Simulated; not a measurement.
**H-CC-F chair bilayer (AA) in a perpendicular field**

Aim: how the H-CC-F chair bilayer (AA) screens a field along its normal, and what the field does to its bands. A positive field points along +c.

Method: plane-wave DFT, PBEsol-D3(BJ), built-in PAW, in the first sound run; inputs show where later runs differ.

Report form: the programs' logs are mostly left out.

In doubt: Bader basins on short bonds can need a finer grid (steps 3, 8), which would bear on Bader charges.

## Step 1: Set-up

The cell holds 8 atoms: 2 F, 4 C and 2 H. Cell: a = 2.508 Å, b = 2.508 Å, c = 47.613 Å, α = 90.0°, β = 90.0°, γ = 120.0°. Regions: layer 1: H-CC-F chair, 4 atoms (1 F, 2 C and 1 H); layer 2: H-CC-F chair, 4 atoms (1 F, 2 C and 1 H). Vacuum lies along c.

Coordinates:

```cif
data_structure
_symmetry_space_group_name_H-M 'P 1'
_symmetry_Int_Tables_number 1
_cell_length_a 2.5080
_cell_length_b 2.5080
_cell_length_c 47.6133
_cell_angle_alpha 90.000
_cell_angle_beta 90.000
_cell_angle_gamma 120.000
_cell_volume 259.37
loop_
_atom_site_label
_atom_site_type_symbol
_atom_site_fract_x
_atom_site_fract_y
_atom_site_fract_z
_atom_site_occupancy
F1 F 0.66667 0.33333 0.41270 1
C2 C 0.66667 0.33333 0.44063 1
C3 C 0.33333 0.66667 0.45127 1
H4 H 0.33333 0.66667 0.47375 1
F5 F 0.66667 0.33333 0.52625 1
C6 C 0.66667 0.33333 0.55419 1
C7 C 0.33333 0.66667 0.56483 1
H8 H 0.33333 0.66667 0.58730 1
```

## Step 2: Relaxation

The starting cell is a guess, so the in-plane lattice and the atoms are relaxed first, with the slab cut off from its images along the normal.

Input file input.yaml:

```yaml
crystal:
  lattice:
    - [2.508, 0.0, 0.0]
    - [-1.254, 2.1719917127, 0.0]
    - [0.0, 0.0, 47.6133333323]
  atoms:
    - { symbol: F, position: [0.6666666667, 0.3333333333, 0.412699524] }
    - { symbol: C, position: [0.6666666667, 0.3333333333, 0.440632876] }
    - { symbol: C, position: [0.3333333333, 0.6666666667, 0.4512741529] }
    - { symbol: H, position: [0.3333333333, 0.6666666667, 0.4737468496] }
    - { symbol: F, position: [0.6666666667, 0.3333333333, 0.5262531504] }
    - { symbol: C, position: [0.6666666667, 0.3333333333, 0.5541865024] }
    - { symbol: C, position: [0.3333333333, 0.6666666667, 0.5648277793] }
    - { symbol: H, position: [0.3333333333, 0.6666666667, 0.587300476] }
  periodic: [true, true, false]
kpoints:
  mp_grid: { grid: [18, 18, 1] }
hamiltonian:
  xc: pbesol
  dispersion: d3bj
scf:
  occupations: { method: fermi_dirac, width: 0.05 }
  convergence: { dr2_threshold: 1.0e-09 }
relax:
  f_tol: 0.004
  max_steps: 90
  cell: {}
output:
  write_potential: true
  write_density: true
  volumetric_format: npy
```

Command:

```
$ dft run input.yaml --threads 4 --pin off --max-ram 6144MiB --backend cpu --events-out ev --progress --plain --runs-dir out
```

The job ended after 56 s (4 threads of Arm Neoverse V2, shared host; peak memory 0.65 GiB).

Step by step:

```tsv
step	energy less that of the first step (eV)	largest force component (eV/Å)	volume (Å³)
1	0.0000	2.0828	259.37
2	-0.1257	0.8865	265.55
3	-0.1477	0.2297	266.71
4	-0.1487	0.0283	266.95
5	-0.1490	0.0096	266.78
6	-0.1490	0.0269	266.75
7	-0.1491	0.0004	266.73
8*	-0.1618	0.0033	266.73
9	-0.1614	0.0021	267.12
10*	-0.1619	0.0022	267.12
```

Relaxation steps marked * repeat the geometry before them on a plane-wave basis chosen anew for their cell, so energy and pressure can jump there. Relaxation step 6 was tried and not accepted.

The run keeps the 6 symmetry operations that it works with, so distortions that break them were not tested.

```tsv
cell as run	before	after	change
a (Å)	2.508	2.545	+1.5 %
b (Å)	2.508	2.545	+1.5 %
```

The atoms that moved most (Å, along periodic axes as changes of fractional coordinates times the final cell, across vacuum about the mean position):

```tsv
atom	dx	dy	dz	length
F5	0.000	0.000	-0.169	0.169
H4	0.000	0.000	0.166	0.166
C7	0.000	0.000	-0.160	0.160
C2	0.000	0.000	0.156	0.156
C3	0.000	0.000	0.130	0.130
C6	0.000	0.000	-0.124	0.124
F1	0.000	0.000	0.121	0.121
H8	0.000	0.000	-0.120	0.120
```

Numbers from this step:

```yaml
energy_at_zero_smearing: -2617.9039 eV
```

The lattice constant a goes from 2.508 to 2.545 Å.

## Step 3: Single point, field 0, start network

A sawtooth potential applies the field, turning back in the middle of the vacuum. With the dipole correction the typed value is the field outside the slab. The induced dipole is small, so the SCF threshold is tight.

The cell differs from the one that the last finished run ended in (c 47.613 → 26.072 Å).

Input file input.yaml:

```yaml
crystal:
  lattice:
    - [2.5452119208, 0.0, 0.0]
    - [-1.2726059604, 2.2042181815, 0.0]
    - [0.0, 0.0, 26.0723864536]
  atoms:
    - { symbol: F, position: [0.6666666667, 0.3333333333, 0.3451927968] }
    - { symbol: C, position: [0.6666666667, 0.3333333333, 0.3975520952] }
    - { symbol: C, position: [0.3333333333, 0.6666666667, 0.4159753696] }
    - { symbol: H, position: [0.3333333333, 0.6666666667, 0.458384106] }
    - { symbol: F, position: [0.6666666667, 0.3333333333, 0.541424908] }
    - { symbol: C, position: [0.6666666667, 0.3333333333, 0.5941701914] }
    - { symbol: C, position: [0.3333333333, 0.6666666667, 0.6122202966] }
    - { symbol: H, position: [0.3333333333, 0.6666666667, 0.6548072032] }
kpoints:
  mp_grid: { grid: [24, 24, 1] }
  band_path:
    path: [[0, 0, 0], [0.5, 0, 0], [0.33333333, 0.33333333, 0], [0, 0, 0]]
    npoints: 16
hamiltonian:
  xc: pbesol
  dispersion: d3bj
scf:
  occupations: { method: fermi_dirac, width: 0.05 }
  convergence: { dr2_threshold: 1.0e-10 }
efield:
  axis: 3
  dipole_correction: true
  ramp_position: 0.97
  ramp_width: 0.06
  amplitude: 0
output:
  dos: { projected: true, e_range: [-6, 5] }
  bader: true
  write_potential: true
  write_density: true
  volumetric_format: npy
  elf: true
```

The job ended after 30 s (4 threads; peak memory 0.54 GiB; 2 min of CPU time).

Numbers from this step:

* work function, upper face: 1.848 eV
* work function, lower face: 8.302 eV
* dipole along the normal: 0.2001 e·Å
* step between the vacuum levels: -6.453 eV

Running mean over a fixed 2.8 Å (it still follows the layers) of the planar mean; the ramp of the sawtooth is left out. Table of electron's electrostatic potential energy less the Fermi level by z:

```tsv
z (Å)	electron's electrostatic potential energy less the Fermi level (eV)
3.5	8.30
4.0	8.30
4.5	8.30
5.0	8.30
5.5	8.30
6.0	8.30
6.5	8.28
7.0	8.13
7.5	6.77
8.0	4.56
8.5	2.77
9.0	-0.771
9.5	-5.71
10.0	-8.44
10.5	-8.02
11.0	-7.47
11.5	-6.01
12.0	-2.20
12.5	0.615
13.0	-0.0218
13.5	-0.808
14.0	-3.22
14.5	-7.92
15.0	-11.4
15.5	-11.3
16.0	-10.8
16.5	-9.79
17.0	-6.38
17.5	-2.24
18.0	-0.264
18.5	0.687
19.0	1.34
19.5	1.56
20.0	1.68
20.5	1.75
21.0	1.79
21.5	1.82
22.0	1.83
22.5	1.84
23.0	1.84
```

The density of states has structure finer than the step of the table below, so its rows give means over 0.25 eV, whole bins alone (the curve runs from -6 to 1.99 eV). Peaks (eV: height): -5.640: 4.69, -3.130: 9.45, -2.440: 2.53, 0.040: 1.66.

Table of density of states by energy, zero at the Fermi level; means over each step:

```tsv
energy (eV)	density of states (states/eV a cell)
-5.75	3.22
-5.50	3.70
-5.25	3.25
-5.00	3.52
-4.75	3.02
-4.50	2.06
-4.25	1.68
-4.00	1.34
-3.75	1.08
-3.50	1.25
-3.25	2.58
-3.00	2.61
-2.75	0.993
-2.50	1.23
-2.25	1.61
-2.00	1.37
-1.75	1.52
-1.50	1.55
-1.25	0.910
-1.00	0.677
-0.75	0.537
-0.50	0.442
-0.25	0.385
0.00	0.535
0.25	0.248
0.50	0.257
0.75	0.265
1.00	0.267
1.25	0.274
1.50	0.300
1.75	0.506
```

Projected DOS per atom over height of the atomic layer and energy from the Fermi level. Layers: F C C H F C C H from below.

Ten even steps from '_' (0.00 states/eV) to '@' (1.38 states/eV), each cell a mean:
```
________________
________________
________________
________________
________________
________________
..__..__________
..__..__________
--__..__________
**__::__________
##__::__________
%%__::__________
++__..__________
%%__::..________
@@..::__________
::..____..__..__
::....__..__..__
::::::__--__..__
--::--..**..::__
++--==..##__::__
++::==..%%__::__
++::--..++__..__
```
Columns: height of the atomic layer (Å) from 9 to 17.1 (not evenly spaced); rows upwards: energy from the Fermi level (eV) from -5.96 to 1.96.

The electronic bands at the labelled points (eV, zero at the Fermi level):

```tsv
point	band 13	band 14	band 15	band 16	band 17	band 18	band 19	band 20
Γ	-3.14	-3.14	-0.14	0.10	0.10	1.59	2.84	4.16
halfway	-4.26	-4.15	-2.43	-1.00	1.59	3.34	3.83	5.04
M	-5.08	-4.86	-3.13	-1.59	3.09	3.90	6.05	6.40
halfway	-5.75	-5.47	-3.20	-2.21	3.84	5.83	6.52	7.14
K	-5.96	-5.65	-3.50	-2.47	4.86	5.36	7.32	8.30
halfway	-4.94	-4.41	-2.49	-1.67	2.17	4.12	4.51	5.64
Γ	-3.14	-3.14	-0.14	0.10	0.10	1.59	2.84	4.16
```

Electrostatic potential energy in the ca plane at fractional y = 0.333, with atoms of F and C within 0.2 Å of it. With pseudopotentials it is smooth inside the atoms' cores, unlike the true potential.

Values in eV, 5 rows by 16 columns, each cell a mean:
```
  5   5   6   6   6   6   5 -23 -22 -14   2   3 -22 -22 -21   0
  5   5   6   6   6   6   2 -44 -41 -26   2   2 -41 -41 -35   0
  5   5   6   6   6   6   5 -21 -20 -13   2   3 -20 -20 -20   0
  5   5   6   6   6   6   6   4  -1  -7   1   3   3  -2  -9  -1
  5   5   6   6   6   6   6   4  -1  -6   1   3   3  -2  -8  -1
```
Columns run along c (16.0 Å, from fractional 0.06 to 0.68 of the cell; values clipped at the 3rd and 97th percentile), rows up along a (2.5 Å). Atoms in or near the plane, at fractional coordinates: F at (0.35, 0.67), C at (0.40, 0.67), F at (0.54, 0.67), C at (0.59, 0.67).

ELF in the ca plane at fractional y = 0.333, with atoms of F and C within 0.2 Å of it. It is the smooth field of the valence electrons, not physical close to the nuclei.

Values, 5 rows by 16 columns, each cell a mean:
```
0.00 0.00 0.00 0.00 0.00 0.00 0.33 0.78 0.51 0.58 0.10 0.16 0.78 0.52 0.63 0.13
0.00 0.00 0.00 0.00 0.00 0.01 0.40 0.65 0.45 0.34 0.04 0.22 0.67 0.53 0.33 0.06
0.00 0.00 0.00 0.00 0.00 0.00 0.32 0.77 0.51 0.60 0.14 0.16 0.78 0.51 0.65 0.18
0.00 0.00 0.00 0.00 0.00 0.00 0.07 0.26 0.30 0.57 0.55 0.07 0.26 0.23 0.61 0.55
0.00 0.00 0.00 0.00 0.00 0.00 0.07 0.28 0.31 0.58 0.54 0.07 0.28 0.24 0.61 0.54
```
Columns run along c (16.0 Å, from fractional 0.06 to 0.68 of the cell), rows up along a (2.5 Å). Atoms in or near the plane, at fractional coordinates: F at (0.35, 0.67), C at (0.40, 0.67), F at (0.54, 0.67), C at (0.59, 0.67).

Valence density in the ca plane at fractional y = 0.333, with atoms of F and C within 0.2 Å of it. It is the smooth field of the valence electrons, not physical close to the nuclei.

Ten steps, logarithmic in the rise over the least value, from '0' (0 e/Å³) to '9' (11 e/Å³), each cell a mean:
```
00000000000000000024664455321000146644554210
00000000000000000037986555421000269865554210
00000000000000000147996555420000379975554210
00000000000000000036885555421000268865554210
00000000000000000014553455421100135544554211
00000000000000000001222244332100012222444321
00000000000000000001111234332100011112344321
00000000000000000002322344322100023222444321
```
Columns run along c (16.0 Å, from fractional 0.06 to 0.68 of the cell), rows up along a (2.5 Å). Atoms in or near the plane, at fractional coordinates: F at (0.35, 0.67), C at (0.40, 0.67), F at (0.54, 0.67), C at (0.59, 0.67).

The work function of the upper face is 1.85 eV.

## Step 4: Atoms held, field 0.03 V/Å

Changes to input.yaml since step 3:

```diff
@@ -30,6 +30,4 @@
   ramp_width: 0.06
-  amplitude: 0
+  amplitude: 0.03
 output:
-  dos: { projected: true, e_range: [-6, 5] }
-  bader: true
   write_potential: true
@@ -37,2 +35 @@
   volumetric_format: npy
-  elf: true
```

Run time: 13 s. Hardware: 4 threads; peak memory 0.52 GiB.

The dipole is 0.211 e·Å, 0.0110 e·Å from its value without field.

## Step 5: Atoms held, field -0.03 V/Å

Changes to input.yaml since step 4:

```diff
@@ -30,3 +30,3 @@
   ramp_width: 0.06
-  amplitude: 0.03
+  amplitude: -0.03
 output:
```

It took 14 s on 4 threads; peak memory 0.52 GiB; 56 s of CPU time.

The dipole is 0.189 e·Å, -0.0111 e·Å from its value without field.

## Step 6: Atoms held, field 0.15 V/Å

Changes to input.yaml since step 5:

```diff
@@ -28,5 +28,5 @@
   dipole_correction: true
-  ramp_position: 0.97
-  ramp_width: 0.06
-  amplitude: -0.03
+  ramp_position: 0.9237
+  ramp_width: 0.1427
+  amplitude: 0.15
 output:
```

Run time: 12 s. Hardware: 4 threads; peak memory 0.52 GiB.

The dipole is 0.254 e·Å, 0.0536 e·Å from its value without field.

## Step 7: Atoms held, field 0.25 V/Å

Changes to input.yaml since step 6:

```diff
@@ -30,3 +30,3 @@
   ramp_width: 0.1427
-  amplitude: 0.15
+  amplitude: 0.25
 output:
```

The job ended after 12 s (4 threads; peak memory 0.52 GiB; 47 s of CPU time).

The dipole is 0.288 e·Å, 0.0877 e·Å from its value without field.

## Step 8: Single point, field -0.25 V/Å

Changes to input.yaml since step 7:

```diff
@@ -30,4 +30,6 @@
   ramp_width: 0.1427
-  amplitude: 0.25
+  amplitude: -0.25
 output:
+  dos: { projected: true, e_range: [-6, 5] }
+  bader: true
   write_potential: true
@@ -35 +37,2 @@
   volumetric_format: npy
+  elf: true
```

Run time: 33 s. Hardware: 4 threads; peak memory 0.53 GiB; 2.2 min of CPU time.

The dipole is 0.105 e·Å, -0.0950 e·Å from its value without field.

## Step 9: Response, atoms held

This step: plane-wave DFT, PBEsol-D3(BJ), built-in PAW; response to a field along the normal, atoms held.

The dipoles give the slope, and the difference of two potentials shows where the field is screened.

Numbers from this step:

| Item | Value |
| --- | --- |
| equivalent conductor thickness p/(ε₀AE) | 11.84 Å |
| distance between the outer atoms | 8.072 Å |

Dipole of the cell against applied field:

```tsv
applied field (V/Å)	dipole of the cell (e·Å)
-0.250	0.105
-0.030	0.189
0.000	0.200
0.030	0.211
0.150	0.254
0.250	0.288
```

Local field over the applied field, running mean. From the potentials at -0.03 and 0.03 V/Å; running mean over 2.5 Å. The local field over applied field by z:

```tsv
z (Å)	local field over applied field
5	1.00
6	0.998
7	0.963
8	0.730
9	0.411
10	0.125
11	0.00592
12	-0.116
13	-0.120
14	-0.0922
15	-0.0438
16	-0.0383
17	-0.0507
18	0.0165
19	0.231
20	0.524
21	0.764
22	0.904
```

Electrons, planar mean, per unit field. Table of induced electron density by z:

```tsv
z (Å)	induced electron density (e/Å³ per V/Å)
5.0	8.2e-8
5.5	5.5e-7
6.0	3.8e-6
6.5	2.0e-5
7.0	1.1e-4
7.5	5.0e-4
8.0	0.00203
8.5	0.00427
9.0	0.00245
9.5	-3.0e-4
10.0	-6.2e-4
10.5	0.00275
11.0	8.1e-4
11.5	-3.4e-4
12.0	6.1e-4
12.5	4.9e-4
13.0	-1.3e-4
13.5	-8.3e-4
14.0	-1.7e-4
14.5	-1.7e-4
15.0	7.0e-5
15.5	-7.7e-4
16.0	5.6e-4
16.5	-1.4e-4
17.0	6.1e-4
17.5	4.9e-5
18.0	-9.6e-4
18.5	-0.00151
19.0	-0.00181
19.5	-0.00188
20.0	-0.00171
20.5	-0.00140
21.0	-0.00102
21.5	-6.8e-4
22.0	-4.4e-4
```

By hand: between -0.03 and 0.03 V/Å the dipole changes by 0.02202 e·Å, a slope of 0.3670 e·Å²/V. A perfect conductor of thickness t has p = ε₀AEt, so t = 180.95 × 0.3670 / 5.610 = 11.84 Å (e/ε₀ = 180.95 V·Å, A in Å²).

The induced dipole is that of a conductor 11.84 Å thick.

## Step 10: Same geometry, cutoff 420 eV, functional LDA

This step: plane-wave DFT, LDA, built-in PAW.

The geometry is kept and the functional is LDA; other changes against the main runs: SCF threshold 1.0e-10 → 1.0e-09 eV, k-mesh 24×24×1 → 12×12×1 and no dispersion term, which doesn't act on the electrons.

Changes to input.yaml since step 8:

```diff
@@ -15,12 +15,8 @@
 kpoints:
-  mp_grid: { grid: [24, 24, 1] }
-  band_path:
-    path: [[0, 0, 0], [0.5, 0, 0], [0.33333333, 0.33333333, 0], [0, 0, 0]]
-    npoints: 16
+  mp_grid: { grid: [12, 12, 1] }
 hamiltonian:
-  xc: pbesol
-  dispersion: d3bj
+  xc: lda
 scf:
   occupations: { method: fermi_dirac, width: 0.05 }
-  convergence: { dr2_threshold: 1.0e-10 }
+  convergence: { dr2_threshold: 1.0e-09 }
 efield:
@@ -30,6 +26,4 @@
   ramp_width: 0.1427
-  amplitude: -0.25
+  amplitude: 0.1
 output:
-  dos: { projected: true, e_range: [-6, 5] }
-  bader: true
   write_potential: true
@@ -37,2 +31 @@
   volumetric_format: npy
-  elf: true
```

Run time: 3.3 s. Hardware: 4 threads; peak memory 0.37 GiB; 13 s of CPU time.

Numbers from this step:

```yaml
energy_at_zero_smearing: -2589.2478 eV
dipole_along_the_normal: 0.2389 e·Å
```

The dipole is 0.239 e·Å.

## Step 11: Same geometry, cutoff 420 eV, functional LDA (run 2)

The same run in the opposite field.

Changes to input.yaml since step 10:

```diff
@@ -26,3 +26,3 @@
   ramp_width: 0.1427
-  amplitude: 0.1
+  amplitude: -0.1
 output:
```

Elapsed: 4.1 s, on 4 threads; peak memory 0.37 GiB.

The dipole is 0.169 e·Å.

## Step 12: Response at this level

This step: plane-wave DFT, LDA, built-in PAW; response to a field along the normal, atoms held.

The two signs of the field give the slope at this level.

This step gave:

| Item | Value |
| --- | --- |
| equivalent conductor thickness p/(ε₀AE) | 11.25 Å |

The induced dipole is that of a conductor 11.25 Å thick.

## Step 13: Same geometry, cutoff 420 eV, functional PBE

This step: plane-wave DFT, PBE, built-in PAW.

The geometry is kept and the functional is PBE; other changes against the main runs: SCF threshold 1.0e-10 → 1.0e-09 eV, k-mesh 24×24×1 → 12×12×1 and no dispersion term, which doesn't act on the electrons.

Changes to input.yaml since step 11:

```diff
@@ -17,3 +17,3 @@
 hamiltonian:
-  xc: lda
+  xc: pbe
 scf:
@@ -26,3 +26,3 @@
   ramp_width: 0.1427
-  amplitude: -0.1
+  amplitude: 0.1
 output:
```

The job ended after 3.5 s (4 threads; peak memory 0.38 GiB).

The dipole is 0.237 e·Å.

## Step 14: Same geometry, cutoff 420 eV, functional PBE (run 2)

Changes to input.yaml since step 13:

```diff
@@ -26,3 +26,3 @@
   ramp_width: 0.1427
-  amplitude: 0.1
+  amplitude: -0.1
 output:
```

The job ended after 3.9 s (4 threads; peak memory 0.38 GiB).

The dipole is 0.165 e·Å.

## Step 15: Response at this level

This step: plane-wave DFT, PBE, built-in PAW; response to a field along the normal, atoms held.

The induced dipole is that of a conductor 11.65 Å thick.

(Continued in part 2 of 2.)

[Logs are printed without paths, hosts, clocks, repeated set-up lines and the standing remarks that a program may print on its own settings, such as how far it seeks lower states.]

[Hosts, paths, dates, database ids (printed as entryN), source tags and the programs' standing remarks are cut or masked in the printed files.]

[Maps of the electrostatic potential energy from the program leave out the sawtooth potential of an applied field or a dipole correction, so their vacuum need not be flat; planar profiles and work functions include it.]

[The density of states shown here was stored with 400 of the rows of the run's finer table, so its peaks can read low, often by over a quarter, or be missed, and its means over a window can be off by a tenth or more.]
